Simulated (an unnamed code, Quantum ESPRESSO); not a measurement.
Records of electronic-structure calculations.

```cif
data_naf
_symmetry_space_group_name_H-M 'Fm-3m'
_symmetry_Int_Tables_number 225
_cell_length_a 4.7670
_cell_length_b 4.7670
_cell_length_c 4.7670
_cell_angle_alpha 90.000
_cell_angle_beta 90.000
_cell_angle_gamma 90.000
_cell_volume 108.33
loop_
_atom_site_label
_atom_site_type_symbol
_atom_site_symmetry_multiplicity
_atom_site_Wyckoff_symbol
_atom_site_fract_x
_atom_site_fract_y
_atom_site_fract_z
_atom_site_occupancy
Na1 Na 4 a 0.00000 0.00000 0.00000 1
F1 F 4 b 0.00000 0.50000 0.00000 1
_calc_subject 'Evanescent states of NaF, rock salt type, lattice constant set to 4.767 Å'
_calc_method 'plane-wave DFT, LDA, GBRV ultrasoft pseudopotentials (and 2 further levels or steps)'
_calc_program 'Quantum ESPRESSO 7.5 and the unnamed code'
_calc_settings_of_one_run 'cutoff 40 Ry, fixed occupations, nbnd 20, SCF threshold 1.00e-9 Ry, gbrv-lda-1.5 potentials, 8×8×6 k-mesh, mpi ranks 2, pools 2, omp threads 1'
_calc_notes 'The structure was built from a prototype and need not be the compound’s stable phase. A semilocal gap is too small, often by a third to a half and by more in narrow-gap crystals, so real barriers decay faster.'
_calc_gap_on_the_scf_mesh '5.52 eV'
_calc_smallest_kappa_at_mid_gap_among_the_four_k_points_at_the_zone_centre '0.489 Å⁻¹'
_calc_peak_of_the_smallest_kappa_in_the_stop_band_at_the_zone_centre '0.494 Å⁻¹'
_calc_peak_of_the_smallest_kappa_in_the_stop_band_at_1_over_2_0 '1.192 Å⁻¹'
_calc_peak_of_the_smallest_kappa_in_the_stop_band_at_1_over_4_0 '0.831 Å⁻¹'
_calc_energy_of_the_peak_at_the_zone_centre_over_the_highest_filled_level '2.40 eV'
_calc_peak_at_the_zone_centre_by_dft '0.497 Å⁻¹'
```

```cif
data_licl
_symmetry_space_group_name_H-M 'Fm-3m'
_symmetry_Int_Tables_number 225
_cell_length_a 5.0720
_cell_length_b 5.0720
_cell_length_c 5.0720
_cell_angle_alpha 90.000
_cell_angle_beta 90.000
_cell_angle_gamma 90.000
_cell_volume 130.48
loop_
_atom_site_label
_atom_site_type_symbol
_atom_site_symmetry_multiplicity
_atom_site_Wyckoff_symbol
_atom_site_fract_x
_atom_site_fract_y
_atom_site_fract_z
_atom_site_occupancy
Li1 Li 4 a 0.00000 0.00000 0.00000 1
Cl1 Cl 4 b 0.00000 0.50000 0.00000 1
_calc_subject 'Evanescent states of LiCl, rock salt type, lattice constant set to 5.072 Å'
_calc_method 'plane-wave DFT, LDA, GBRV ultrasoft pseudopotentials (and 2 further levels or steps)'
_calc_program 'Quantum ESPRESSO 7.5 and the unnamed code'
_calc_settings_of_one_run 'cutoff 40 Ry, fixed occupations, nbnd 14, SCF threshold 1.00e-9 Ry, gbrv-lda-1.5 potentials, 8×8×6 k-mesh, mpi ranks 2, pools 2, omp threads 1'
_calc_notes 'The structure was built from a prototype and need not be the compound’s stable phase. A semilocal gap is too small, often by a third to a half and by more in narrow-gap crystals, so real barriers decay faster.'
_calc_gap_on_the_scf_mesh '6.18 eV'
_calc_smallest_kappa_at_mid_gap_among_the_four_k_points_at_1_over_2_0 '0.431 Å⁻¹'
_calc_peak_of_the_smallest_kappa_in_the_stop_band_at_the_zone_centre '0.480 Å⁻¹'
_calc_peak_of_the_smallest_kappa_in_the_stop_band_at_1_over_2_0 '0.433 Å⁻¹'
_calc_peak_of_the_smallest_kappa_in_the_stop_band_at_1_over_4_0 '0.497 Å⁻¹'
_calc_energy_of_the_peak_at_the_zone_centre_over_the_highest_filled_level '2.88 eV'
_calc_peak_at_the_zone_centre_by_dft '0.479 Å⁻¹'
```

Wall times in the study that this comes from, which may hold more runs than are used here (LDA, 4 atoms), on shared hosts:

| program | run | formula | k-mesh | cutoff | hardware | wall time |
| --- | --- | --- | --- | --- | --- | --- |
| unnamed code | SCF and transmission | LiCl | 8×8×6 | 420 eV | 2 threads of AMD EPYC 9R14 (Zen 4) | 6 s |
| unnamed code | SCF and transmission | NaF | 8×8×6 | 420 eV | 2 threads of AMD EPYC 9R14 (Zen 4) | 6.8 s |

Each time is that of one step. Some steps read the files of earlier runs, which need not all be listed here.

[Logs are printed without paths, hosts, clocks, repeated set-up lines and the standing remarks that a program may print on its own settings, such as how far it seeks lower states.]

[Hosts, paths, dates, database ids (printed as entryN), source tags and the programs' standing remarks are cut or masked in the printed files.]

[Maps of the electrostatic potential energy from the unnamed code leave out the sawtooth potential of an applied field or a dipole correction, so their vacuum need not be flat; planar profiles and work functions include it.]
